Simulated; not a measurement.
# A defect in a wire: Ir wire along [110], 4 atoms a period, vacancy of one Ir, part 2 of 5

What does the defect do to the conductance?

DFT PBE, plane waves, PAW; relaxation of a wire's period (the session's first sound run).

So far. Step 2 (Relaxation of atoms and period): The cell's length comes to 2.531 Å with an absolute moment of 1.55 μB a cell.

**3. Bands of the perfect wire**

This step: DFT PBE, plane waves, PAW; channels and complex bands of a perfect wire.

At the relaxed period the Bloch states of the perfect wire are found at each energy: those that move forward count the open channels, and those that decay describe how a disturbance dies away inside the wire itself. An energy step of 0.035 eV is under the 0.039 eV that the program asks for its thermal average at 300 K.

Contents of input.yaml:

```yaml
crystal:
  lattice:
    - [8.735, 0.0, 0.0]
    - [0.0, 10.905, 0.0]
    - [0.0, 0.0, 2.5313854637]
  atoms:
    - { symbol: Ir, position: [0.414420622, 0.415066343, 0.0], spin: 0.34 }
    - { symbol: Ir, position: [0.672075687, 0.365587955, 0.5], spin: 0.29 }
    - { symbol: Ir, position: [0.585579378, 0.584911178, 0.5], spin: 0.34 }
    - { symbol: Ir, position: [0.327924313, 0.634389566, 0.0], spin: 0.29 }
magnetization:
  spin_polarized: true
kpoints:
  mp_grid: { grid: [1, 1, 32] }
scf:
  occupations: { method: fermi_dirac, width: 0.05 }
hamiltonian:
  xc: pbe
output:
  transmission:
    e_range: [-1.26, 1.26]
    de: 0.035
    kmesh: [1, 1]
    reduced_basis: true
    leads: [[0, 0]]
basis:
  ecutwfc: "350 eV"
```

The run is started by

```console
$ dft run input.yaml --threads 4 --pin off --max-ram 16384MiB --backend cpu --events-out ev --progress --plain --runs-dir out
```

Numbers of over 12 decimals in the logs are rounded to 6 here.

Output:

```text
Warning: basis.ecutwfc = 350 eV is below the records' recommended 420 eV, and the density's cutoff is lower with it unless basis.ecutrho_ratio is high enough to keep the records' density cutoff: compare with a run at a higher cutoff
[...]
Crystal: 4 atoms, lattice volume = 241.128 Å³
Basis set: ecut = 350 eV, 3589 PW (Γ)
Bands: 42, of which v1, the nominal top of the filled ones, is band 34 counted from 1 (33 counted from 0)
Symmetry: 4 space group operations
[...]
k-points: 17 of 32
[...]
Starting moments: Σ|m| = 1.26 μB on 4 of 4 sites
[...]
SCF iter   1: F=—  HF=-47732.171084 eV  |F-HF|=—  |Δ(HF+E_count)|=         —  Δρ=1.40e-2 (↑1.39e-2 ↓1.40e-2)  dr2=4.11e0  dr2_m=2.80e-2  M=0.817 μB ∫|m|=0.818 μB  β_m=0.30  ethr=3.10e-3  ⟨swp⟩=8.6  Hψ=6656  notcnv=0  defer=4
[...]
SCF iter  13: F=-47732.873802 eV  HF=-47732.873802 eV  |F-HF|=1.46e-10  |Δ(HF+E_count)|=  6.69e-10  Δρ=3.41e-7 (↑2.74e-7 ↓3.41e-7)  dr2=3.54e-10  dr2_m=1.13e-10  M=1.476 μB ∫|m|=1.499 μB  ethr=6.03e-12  ⟨swp⟩=4.6  Hψ=5195  notcnv=0
SCF 1 converged in 13 iterations: F = -47732.873802 eV  dr2 = 3.54e-10
[...]
transmission: 6 of 36 steps passed
transmission: 9 of 36 steps passed
[...]
transmission: 36 of 36 steps passed
SCF converged after 13 iterations
Magnetization: 1.4763 μB (34.7382 up, 33.2618 down)
Absolute magnetization: 1.4994 μB (∫|ρ↑−ρ↓|, with the PAW one-centre terms)
[...]
Per-site moments (μB) at R_I (Å): [(0.323602, 1.034641), (0.279213, 1.034641), (0.323602, 1.034641), (0.279213, 1.034641)]
Free energy (F): -47732.873802 eV
[...]
Internal energy: -47732.812512 eV  (E = F + TS)
E sigma→0 (E₀):  -47732.843157 eV
Entropy (-TS):   -0.061290 eV (-15.323 meV/atom)
Fermi energy:    2.126675 eV
[...]
--- Band table (eV; the first three rows and the last of 34) ---
  k-point 0 ↑: bands = [... 30 lower, 1.3405, 1.4280, 1.6414, 1.7998, 2.4821, 2.5385, 2.7689, 3.1218, ... 4 higher]
  k-point 1 ↑: bands = [... 30 lower, 1.2271, 1.5054, 1.6598, 1.8550, 2.3632, 2.5227, 2.7419, 3.0363, ... 4 higher]
  k-point 2 ↑: bands = [... 30 lower, 1.1457, 1.5730, 1.7110, 1.9882, 2.0840, 2.4594, 2.6718, 2.8037, ... 4 higher]
  k-point 16 ↓: bands = [... 30 lower, 2.0623, 2.0623, 2.3365, 2.3365, 3.5939, 3.5939, 5.8163, 5.8163, ... 4 higher]
--- Transmission ---
  basis      : 699 plane waves across, 3 finite elements along
  points     : 1, standing for a mesh of 1 x 1
  filling    : by the input's occupations and mesh, since the crystals that have channels conduct as metals do. If one of these is a semiconductor, that mesh has misplaced its level
  energies   : 73 from -1.260000 to 1.260000 eV about the Fermi level, 0.035000 eV apart; the leads are filled to 0.000000 eV, and channels, transmission and decay are at 0.000000 eV
  crystal 0  : Ir4, at the sites [0, 0], period 2.5314 Å: whole cells are its period
    offset         : up to 0.0000 Å between an atom of the period and one for which it stands
    filled         : 4.1 meV over the level at which it is neutral
    channels       : 6.000000e0 up, 1.000000e1 down
    conductance    : 6.2190e14 S/m² at 300 K; may be off by some 0.0 % by where its bands' edges are placed, 0.1 % from the distance to neutral
```

Run time: 4.4 min. Hardware: 4 threads of Arm Neoverse N1, shared host; peak memory 1.2 GiB; 16 min of CPU time.

This step gave:

```
energy at zero smearing                                   : -47732.8432 eV
total moment                                              : 1.476 μB
absolute moment                                           : 1.499 μB
channels at the energy nearest the Fermi level, spin up   : 6
channels at the energy nearest the Fermi level, spin down : 10
conductance of the lead as this run defines it            : 7.646 G₀
band gap                                                  : 0 eV
```

Table of open channels of the lead by energy, zero at the Fermi level:

```csv
energy (eV),spin up,spin down
-1.26,8,9
-1.19,8,7
-1.12,8,7
-1.05,8,7
-0.98,10,8
-0.91,10,8
-0.84,8,8
-0.77,9,8
-0.70,9,10
-0.63,10,10
-0.59,8,8
-0.53,6,10
-0.46,9,10
-0.39,9,10
-0.32,10,6
-0.24,10,7
-0.17,6,7
-0.10,6,9
-0.04,6,9
0.00,6,10
0.04,6,10
0.10,6,8
0.17,6,6
0.24,6,6
0.32,6,6
0.39,5,6
0.46,6,6
0.53,6,6
0.59,6,5
0.63,6,6
0.70,5,6
0.77,5,6
0.84,5,5
0.91,7,5
0.98,7,5
1.05,6,5
1.12,6,7
1.19,6,7
1.26,6,6
```

Spin up; the slowest values at each energy, most degenerate partners merged, listed up to 1.5 1/Å. Im kz of the slowest decaying states against energy, zero at the Fermi level:

```csv
energy (eV),decay 1 (Å⁻¹),decay 2 (Å⁻¹),decay 3 (Å⁻¹),decay 4 (Å⁻¹)
-1.26,0.110,0.127,0.156,0.228
-1.16,0.101,0.113,0.209,0.226
-1.05,0.0585,0.112,0.184,0.269
-0.94,0.103,0.145,0.285,0.299
-0.84,0.0418,0.0805,0.0856,0.262
-0.77,0.0264,0.0645,0.0708,0.242
-0.67,0.0601,0.102,0.203,0.346
-0.56,0.0607,0.0942,0.140,0.155
-0.46,0.0487,0.151,0.183,0.358
-0.35,0.0545,0.151,0.190,0.191
-0.24,0.175,0.213,0.293,0.347
-0.14,0.0962,0.106,0.151,0.263
-0.04,0.0671,0.132,0.208,0.331
0.00,0.0940,0.140,0.222,0.325
0.04,0.113,0.146,0.233,0.319
0.14,0.153,0.156,0.263,0.294
0.24,0.147,0.179,0.262,0.288
0.35,0.101,0.199,0.226,0.291
0.46,0.0724,0.126,0.196,0.226
0.56,0.0949,0.170,0.206,0.336
0.67,0.0704,0.112,0.142,0.217
0.77,0.105,0.126,0.157,0.220
0.84,0.0655,0.134,0.190,0.218
0.94,0.147,0.207,0.228,0.411
1.05,0.0617,0.174,0.182,0.258
1.16,0.0983,0.136,0.228,0.283
1.26,0.0827,0.110,0.269,0.304
```

Spin down; the slowest values at each energy, most degenerate partners merged, listed up to 1.5 1/Å. Im kz of the slowest decaying states against energy, zero at the Fermi level:

```csv
energy (eV),decay 1 (Å⁻¹),decay 2 (Å⁻¹),decay 3 (Å⁻¹),decay 4 (Å⁻¹)
-1.26,0.0272,0.0936,0.201,0.286
-1.16,0.0454,0.108,0.169,0.268
-1.05,0.0392,0.116,0.144,0.167
-0.94,0.116,0.119,0.228,0.240
-0.84,0.0718,0.117,0.201,0.287
-0.77,0.0210,0.112,0.178,0.311
-0.67,0.0986,0.135,0.304,0.341
-0.56,0.0553,0.0632,0.0724,0.284
-0.46,0.0473,0.0957,0.257,0.388
-0.35,0.0331,0.0540,0.0603,0.137
-0.24,0.07,0.128,0.168,0.178
-0.14,0.0738,0.107,0.146,0.169
-0.04,0.0405,0.198,0.212,0.280
0.00,0.206,0.211,0.355,0.435
0.04,0.208,0.213,0.354,0.433
0.14,0.0432,0.136,0.178,0.224
0.24,0.0744,0.0920,0.212,0.250
0.35,0.0871,0.106,0.249,0.301
0.46,0.0961,0.137,0.269,0.275
0.56,0.0382,0.0651,0.164,0.229
0.67,0.0794,0.166,0.182,0.190
0.77,0.103,0.160,0.195,0.255
0.84,0.0992,0.114,0.143,0.204
0.94,0.113,0.129,0.175,0.209
1.05,0.0640,0.141,0.207,0.219
1.16,0.155,0.196,0.251,0.394
1.26,0.0501,0.173,0.177,0.276
```

By hand: the program gives 6.2190 × 10^14 S/m² over the cell's cross-section of 95.26 Å² = 9.526 × 10^-19 m², so one cell conducts 5.924 × 10^-4 S. Divided by G0 = 2e²/h = 7.748 × 10^-5 S this is 7.65 G0, a resistance of 1.69 kΩ.

At the computed energy nearest the Fermi level there are 6 spin-up and 10 spin-down channels, and the thermal average gives 7.65 G₀.

(Continued in part 3 of 5.)

[Logs are printed without paths, hosts, clocks, repeated set-up lines and the standing remarks that a program may print on its own settings, such as how far it seeks lower states.]

[Hosts, paths, dates, database ids (printed as entryN), source tags and the programs' standing remarks are cut or masked in the printed files.]
